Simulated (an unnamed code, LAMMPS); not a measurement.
# Glassy 63GeO2-37Al2O3 (mol %) (112 atoms): from LDA to hybrid functionals, part 2 of 2

Aim: see how levels and forces of glassy 63GeO2-37Al2O3 (mol %) (112 atoms) change from semilocal to hybrid functionals, and at what cost.

unnamed code; Kohn-Sham DFT, PBE, PAW (set soft_2), plane waves.

The cell: 19 Ge, 22 Al and 71 O. The quench rate of 20 K/ps far exceeds what a furnace or splat quench reaches. The network of bonds at the start is that of the classical potential that made the cell. The Brillouin zone is sampled at Γ only, in a cell whose shortest periodic width is 11 Å.

So far. Step 8 (Functional PBEsol): Forces differ from the reference by 89 meV/Å r.m.s., 7.3 % of their size; the pressure by -3.9 GPa and the gap by -0.049 eV. Step 9 (A run with a doubtful setting): The fault in the input: a U on a shell that isn't there (hamiltonian.hubbard.sites = [{"species": "Al", "l": "f", "u_eff": 4.0}]). The fix is to take out hamiltonian.hubbard.sites.

**11. What the reference run shows**

With the settings judged, the reference run is read for its physics.

Neighbours are counted within 2.27 Å (O-Al), 2.12 Å (O-Ge).

Length of the force by element and coordination:

| element | coordination | atoms | mean length of the force (eV/Å) | spread | least | most |
| --- | --- | --- | --- | --- | --- | --- |
| Al | all | 22 | 2.03 | 1.14 | 0.390 | 5.38 |
| Al | 4 | 20 | 2.11 | 1.16 | 0.390 | 5.38 |
| Al | 5 | 2 | 1.19 | 0.176 | 1.01 | 1.36 |
| Ge | all | 19 | 1.82 | 0.858 | 0.691 | 3.28 |
| Ge | 4 | 18 | 1.80 | 0.875 | 0.691 | 3.28 |
| Ge | 5 | 1 | 2.28 | 0 | 2.28 | 2.28 |
| O | all | 71 | 1.84 | 0.899 | 0.534 | 5.82 |
| O | 2 | 46 | 2.00 | 1.02 | 0.534 | 5.82 |
| O | 3 | 25 | 1.55 | 0.505 | 0.755 | 2.35 |

Löwdin charges by element and coordination (they lack the spilled electrons, 0.042 e an atom on average):

| element | coordination | atoms | mean charge (e) | spread | least | most |
| --- | --- | --- | --- | --- | --- | --- |
| Al | all | 22 | 1.38 | 0.0229 | 1.31 | 1.42 |
| Al | 4 | 20 | 1.38 | 0.0172 | 1.34 | 1.42 |
| Al | 5 | 2 | 1.33 | 0.0167 | 1.31 | 1.34 |
| Ge | all | 19 | 1.64 | 0.0266 | 1.54 | 1.67 |
| Ge | 4 | 18 | 1.65 | 0.012 | 1.62 | 1.67 |
| Ge | 5 | 1 | 1.54 | 0 | 1.54 | 1.54 |
| O | all | 71 | -0.799 | 0.0479 | -0.897 | -0.702 |
| O | 2 | 46 | -0.799 | 0.0437 | -0.897 | -0.721 |
| O | 3 | 25 | -0.799 | 0.0548 | -0.875 | -0.702 |

States in the cell by windows of 1 eV, zero at the Fermi level; the larger projections on atomic orbitals stand beside the total:

| from (eV) | to (eV) | total | O p | Ge p | Al p | O s |
| --- | --- | --- | --- | --- | --- | --- |
| -18 | -17 | 41.9 | 0.2 | 3.6 | 3.0 | 32.7 |
| -17 | -16 | 13.2 | 0.1 | 1.1 | 0.9 | 10.4 |
| -16 | -15 | 0.6 | 0.0 | 0.1 | 0.0 | 0.5 |
| -15 | -12 | 0.0 | 0.0 | 0.0 | 0.0 | 0.0 |
| -12 | -11 | 0.6 | 0.4 | 0.0 | 0.0 | 0.0 |
| -11 | -10 | 7.5 | 4.4 | 0.2 | 0.1 | 0.4 |
| -10 | -9 | 11.6 | 7.0 | 0.5 | 0.2 | 0.8 |
| -9 | -8 | 12.0 | 7.7 | 0.7 | 0.3 | 0.8 |
| -8 | -7 | 21.6 | 15.7 | 1.9 | 0.7 | 0.6 |
| -7 | -6 | 39.2 | 29.7 | 4.5 | 1.6 | 0.7 |
| -6 | -5 | 46.8 | 37.1 | 4.0 | 3.0 | 0.8 |
| -5 | -4 | 53.2 | 44.5 | 2.8 | 3.5 | 1.2 |
| -4 | -3 | 65.1 | 58.4 | 1.7 | 2.5 | 1.2 |
| -3 | -2 | 80.5 | 75.7 | 1.1 | 1.5 | 0.8 |
| -2 | -1 | 65.5 | 62.6 | 0.5 | 0.9 | 0.5 |
| -1 | 0 | 21.7 | 20.8 | 0.2 | 0.3 | 0.1 |
| 0 | 1 | 0.7 | 0.7 | 0.0 | 0.0 | 0.0 |
| 1 | 2 | 2.0 | 0.2 | 0.1 | 0.0 | 0.5 |
| 2 | 3 | 3.7 | 0.9 | 0.4 | 0.2 | 0.6 |
| 3 | 4 | 8.9 | 2.0 | 1.3 | 0.6 | 1.5 |
| 4 | 5 | 13.6 | 2.6 | 1.7 | 1.5 | 2.2 |

The curve was stored every 0.10 eV, coarse against its broadening of 0.08 eV, so these counts are rough.

With fixed occupations the program's Fermi level is the highest filled level; weight inside the gap is the broadening of levels at its edges.

Between -26 and -18 eV lie 276 more states.

The levels nearest the highest filled one (over half full), pooled over k-points and spins:

| level less the highest filled one (eV) | occupation |
| --- | --- |
| -0.645 | 2 |
| -0.635 | 2 |
| -0.590 | 2 |
| -0.385 | 2 |
| -0.295 | 2 |
| 0 | 2 |
| 1.62 | 0 |
| 2.66 | 0 |
| 2.96 | 0 |
| 3.20 | 0 |
| 3.39 | 0 |
| 3.75 | 0 |

Valence density in the ac plane at fractional y = 0.456, with atoms of Ge and Al and O within 0.2 Å of it. It is the smooth field of the valence electrons, not physical close to the nuclei.

Ten steps, logarithmic in the rise over the least value, from '_' (0 e/Å³) to '@' (31 e/Å³), each cell a mean:
```
__..::==++==--::......::::::..______..::--::..________......____
____..::----::..______......________________..::::..____________
________....________....__________________..::==++--..__________
________________....::..__________________..==****++::__________
________________..::::::..____..::::........--==++--..__________
______..::....__........____..::==++==::..__..........__________
____..--====::..____________..--++**++--..__________..::::::..__
____::==++==--..____________..::==++==::____________::==++==::..
____..::--::::..______________....::..____________..::++**++--..
________........______________....__________________..--====::..
..........________________..::::::..__________________..--++++--
::--==--::..______________::==++++--..______________....--####++
--++**++--..__......______::==**++--..__________..::====--====--
::==++==::....::----::....::------::____________::==****==::....
....::::::....--++**==::::----::..______________::==++++--..____
....::++**==::--++++==::::====--..______________..::----::..____
::..==%%@@**::::::::......::--::::______________________....::::
::..::++**==::..________..--==++--..____________________....::::
........::::::..________..--++**==::______________________......
________..----::..________::------..____________________________
________..::--::..__________............____________....::::..__
__________........______....__......::----::..______::==++==::..
______................::::::......::==****==::..__..::++**++--..
__..::--==----::....::------..____..==++**==::..__....--==--::..
```
Columns run along a (11.4 Å), rows up along c (11.4 Å). Atoms in or near the plane, at fractional coordinates: Ge at (0.13, 0.30), Al at (0.43, 0.85), Al at (0.82, 0.27), O at (0.62, 0.04), O at (0.83, 0.42), O at (0.54, 0.72), O at (0.88, 0.65), O at (0.75, 0.85).

Electrostatic potential energy in the ac plane at fractional y = 0.456, with atoms of Ge and Al and O within 0.2 Å of it. With pseudopotentials it is smooth inside the atoms' cores, unlike the true potential.

Ten even steps from '0' (-35 eV) to '9' (11 eV), each cell a mean:
```
88840266678878888997787557899988
89986788888876567899998778999999
99999999998756656899997325999999
99999999998657756888884002899999
99999999998865557888776325889999
99998899999987773137777888888999
99963478999999960006888899888999
99951278999999874248999999831389
99987778899998777889999999810169
89998655689998767889999999963357
68887555578998767899999999974212
45457555579998301699999999972001
51006766789998200699999998544223
84127888657876546899999993004777
98765675002642247899999994016999
97411255103631136899999986557999
86200037888853357999999855665788
87411258999986215999999756765788
99866789999996103899999865556899
99999768999999657999999987778899
99999879999999887889999998888899
99999988899999876776689888831279
88999876678878887740027777710058
88863454478647888850026556864588
```
Columns run along a (11.4 Å; values clipped at the 3rd and 97th percentile), rows up along c (11.4 Å). Atoms in or near the plane, at fractional coordinates: Ge at (0.13, 0.30), Al at (0.43, 0.85), Al at (0.82, 0.27), O at (0.62, 0.04), O at (0.83, 0.42), O at (0.54, 0.72), O at (0.88, 0.65), O at (0.75, 0.85).

Mean Löwdin charges: Al +1.38, Ge +1.64, O -0.80 e (they miss 0.62 % of the electrons, so they add up to more than the cell's charge).

**12. Local order**

These statistics describe the geometry on which the runs were made.

Density 3.52 g/cm³, 13.09 Å³ an atom.

Pair distribution functions g(r), in bins of 0.2 Å:

| r (Å) | total | O-O | O-Al | O-Ge | Al-Al | Al-Ge | Ge-Ge |
| --- | --- | --- | --- | --- | --- | --- | --- |
| 1.50 | 0.04 | 0.00 | 0.15 | 0.00 | 0.00 | 0.00 | 0.00 |
| 1.70 | 3.90 | 0.00 | 7.08 | 9.95 | 0.00 | 0.00 | 0.00 |
| 1.90 | 1.06 | 0.00 | 3.29 | 1.11 | 0.00 | 0.00 | 0.00 |
| 2.10 | 0.06 | 0.00 | 0.17 | 0.09 | 0.00 | 0.00 | 0.00 |
| 2.30 | 0.02 | 0.00 | 0.07 | 0.00 | 0.00 | 0.00 | 0.00 |
| 2.50 | 0.31 | 0.54 | 0.18 | 0.07 | 0.72 | 0.00 | 0.00 |
| 2.70 | 1.50 | 3.65 | 0.05 | 0.00 | 0.66 | 0.00 | 0.00 |
| 2.90 | 1.50 | 2.90 | 0.40 | 0.20 | 3.33 | 0.82 | 0.36 |
| 3.10 | 1.08 | 1.23 | 0.66 | 0.41 | 2.25 | 3.21 | 0.97 |
| 3.30 | 1.06 | 0.77 | 0.88 | 0.63 | 2.91 | 3.20 | 2.35 |
| 3.50 | 0.83 | 0.45 | 1.09 | 1.01 | 0.77 | 0.92 | 2.40 |
| 3.70 | 0.83 | 0.54 | 1.15 | 1.29 | 0.17 | 0.51 | 0.25 |
| 3.90 | 0.92 | 0.53 | 1.47 | 1.18 | 0.32 | 0.72 | 1.06 |
| 4.10 | 0.94 | 0.45 | 1.43 | 1.46 | 0.43 | 0.83 | 0.74 |
| 4.30 | 1.13 | 0.55 | 1.70 | 1.94 | 0.91 | 0.54 | 0.00 |
| 4.50 | 1.11 | 0.94 | 1.42 | 1.18 | 0.72 | 0.96 | 0.95 |
| 4.70 | 1.09 | 1.31 | 0.82 | 1.00 | 0.76 | 1.20 | 1.47 |
| 4.90 | 0.95 | 1.31 | 0.65 | 0.52 | 1.30 | 1.10 | 0.94 |
| 5.10 | 1.06 | 1.51 | 0.53 | 0.83 | 1.03 | 0.86 | 1.47 |
| 5.30 | 0.99 | 1.44 | 0.59 | 0.59 | 0.69 | 1.25 | 1.04 |
| 5.50 | 0.98 | 1.15 | 0.73 | 0.93 | 0.95 | 1.06 | 1.07 |

Bonds by pair of elements; cutoffs follow the first minimum of g(r), held within bounds set by covalent radii, and pairs that aren't listed don't count as bonded:

| pair A-B | cutoff (Å) | bonds | mean length (Å) | spread (Å) | shortest (Å) | B about A | A about B |
| --- | --- | --- | --- | --- | --- | --- | --- |
| O-Al | 2.27 | 90 | 1.78 | 0.119 | 1.56 | 1.27 | 4.09 |
| O-Ge | 2.12 | 77 | 1.74 | 0.063 | 1.66 | 1.08 | 4.05 |

How many atoms have how many bonded neighbours:

| element | mean | 2 | 3 | 4 | 5 |
| --- | --- | --- | --- | --- | --- |
| Al | 4.09 | 0 | 0 | 20 | 2 |
| Ge | 4.05 | 0 | 0 | 18 | 1 |
| O | 2.35 | 46 | 25 | 0 | 0 |

Oxygen atoms by the number of network formers (Si, P, Ge, B, Al, As, Ga) bound to them:

| network formers bound to O | O atoms | per cent |
| --- | --- | --- |
| 0 | 0 | 0 |
| 1 | 0 | 0 |
| 2 | 46 | 64.8 |
| 3 | 25 | 35.2 |

Network units: each former by its oxygen neighbours and how many of them bridge to another former:

| former | O neighbours | bridging O | atoms |
| --- | --- | --- | --- |
| Ge | 4 | 4 | 18 |
| Ge | 5 | 5 | 1 |
| Al | 4 | 4 | 20 |
| Al | 5 | 5 | 2 |

Rings of the network by King's shortest-path rule, up to 12 atoms, one path for each pair of neighbours; H, halogens, alkali and alkaline-earth atoms are left out, and the last column divides by all other atoms, bonded or not:

| ring size (atoms) | rings | per network atom |
| --- | --- | --- |
| 4 | 5 | 0.045 |
| 6 | 11 | 0.098 |
| 8 | 36 | 0.321 |
| 10 | 27 | 0.241 |
| 12 | 33 | 0.295 |

For some of the pairs, g(r) has its first main peak near 2.8 Å (O-O), 1.7 Å (O-Al), 1.7 Å (O-Ge), 3.2 Å (Al-Ge) and 3.4 Å (Ge-Ge). Counting bonds as in the table, 91 % of Al atoms have 4, 95 % of Ge atoms have 4 and 65 % of O atoms have 2 bonded neighbours. 65 % of the oxygens bridge two formers (Ge and Al) and 0 % are non-bridging; 35 % join three. The commonest Al unit has 4 oxygens, 4 of them shared with other formers (20 of 22 atoms). Rings of 8 atoms are the most common (32 % of those counted); sizes run from 4 to 12, where the search stops.

A closer look about Al33, which has 5 bonded neighbours where the commonest count for Al is 4: 15 atoms, nearest first, numbered in the order of the input, with positions taken from that point.

| atom | x | y | z | distance (Å) | bonds | Löwdin charge (e) | Fx | Fy | Fz (eV/Å) |
| --- | --- | --- | --- | --- | --- | --- | --- | --- | --- |
| Al33 | 0.00 | 0.00 | 0.00 | 0.00 | 5 | 1.34 | 1.05 | 0.62 | 0.61 |
| O95 | -1.55 | 0.27 | -0.89 | 1.81 | 3 | -0.72 | 1.66 | -0.86 | -0.96 |
| O53 | 1.40 | -1.14 | 0.32 | 1.83 | 3 | -0.82 | 0.74 | 0.34 | -0.28 |
| O75 | -0.81 | 0.08 | 1.68 | 1.87 | 3 | -0.86 | -0.79 | -1.35 | -1.10 |
| O54 | 0.39 | 1.84 | 0.34 | 1.91 | 3 | -0.87 | 0.07 | -1.28 | -0.72 |
| O102 | 0.80 | 0.28 | -1.92 | 2.10 | 3 | -0.71 | -1.82 | -0.71 | 1.32 |
| Al38 | -0.21 | 1.64 | 2.00 | 2.59 | 4 | 1.38 | 2.15 | -1.22 | 0.20 |
| Ge6 | -0.94 | 0.66 | -2.70 | 2.94 | 5 | 1.54 | 0.34 | -0.20 | -2.24 |
| Al22 | -1.45 | -1.37 | 2.48 | 3.18 | 4 | 1.36 | 3.00 | -0.37 | 0.41 |
| Al37 | 0.30 | 3.05 | -0.95 | 3.21 | 4 | 1.39 | 2.99 | -0.16 | 2.93 |
| Ge19 | -3.11 | 0.82 | -0.29 | 3.24 | 4 | 1.64 | -1.25 | 0.67 | -0.29 |
| Al41 | 3.12 | -0.40 | 0.79 | 3.25 | 4 | 1.38 | -1.05 | -1.69 | -0.59 |
| O67 | 3.11 | 0.75 | -0.64 | 3.27 | 3 | -0.73 | 1.09 | 0.42 | 0.69 |
| O105 | -1.80 | -2.46 | 1.24 | 3.29 | 2 | -0.89 | -1.74 | 1.61 | -0.23 |
| Ge15 | 2.51 | 0.00 | -2.15 | 3.30 | 4 | 1.64 | -0.25 | -0.10 | -1.00 |

The column of bonds counts only the pairs O-Al within 2.27 Å, O-Ge within 2.12 Å; other neighbours, such as metal atoms beside each other in a compound, aren't counted, and periodic images can show an atom twice.

**13. Outcome**

| Item | Value |
| --- | --- |
| free energy per atom | -1194.3641 eV/atom |
| pressure | 10.23 GPa |
| r.m.s. force component | 1.212 eV/Å |
| gap (highest filled to lowest empty level) | 1.624 eV |
| wall time of the 6 DFT runs | 24 min |

In order of size, the gap is 1.52 eV (LDA), 1.57 eV (PBEsol), 1.62 eV (PBE), 2.20 eV (r2SCAN), 3.37 eV (HSE06) and 4.13 eV (PBE0). Among the changes of functional, dispersion, potentials or spin set against this reference, functional LDA moves the forces most, by 181 meV/Å r.m.s. (15 %). The gap changes by +1.74 eV with HSE06.

The highest filled and lowest empty levels differ by 1.62 eV (at Γ alone); a semilocal functional tends to put such gaps too low. In a disordered cell it changes from sample to sample, and tail or defect levels can set it. Counting bonds as in the table, 91 % of Al atoms have 4, 95 % of Ge atoms have 4 and 65 % of O atoms have 2 bonded neighbours. 65 % of the oxygens bridge two formers (Ge and Al) and 0 % are non-bridging; 35 % join three.

Caveats: The force components of 1.2 eV/Å r.m.s. come partly from thermal motion and partly from the difference between the classical potential and DFT. The classical run held zero pressure, yet DFT finds 10 GPa in this frame, which points to a density or bond lengths far off those of this functional.

Measured cost of this study's runs, whether or not they are used above (Al22Ge19O71, 112 atoms), on shared hosts:

| program | run | level | k-mesh | cutoff | hardware | wall time |
| --- | --- | --- | --- | --- | --- | --- |
| unnamed code | SCF and DOS | PBE | 1×1×1 | 420 eV | 4 threads of Arm Neoverse V2 | 34 s |
| unnamed code | SCF and DOS | HSE06 | 1×1×1 | 420 eV | 4 threads of Arm Neoverse V2 | 11 min |
| unnamed code | SCF and DOS | r2SCAN | 1×1×1 | 500 eV | 4 threads of Arm Neoverse V2 | 71 s |
| unnamed code | SCF and DOS | LDA | 1×1×1 | 420 eV | 4 threads of Arm Neoverse V2 | 32 s |
| unnamed code | SCF and DOS | PBE0 | 1×1×1 | 420 eV | 4 threads of Arm Neoverse V2 | 11 min |
| unnamed code | SCF and DOS | PBEsol | 1×1×1 | 420 eV | 4 threads of Arm Neoverse V2 | 31 s |

[Logs are printed without paths, hosts, clocks, repeated set-up lines and the standing remarks that a program may print on its own settings, such as how far it seeks lower states.]

[Hosts, paths, dates, database ids (printed as entryN), source tags and the programs' standing remarks are cut or masked in the printed files.]
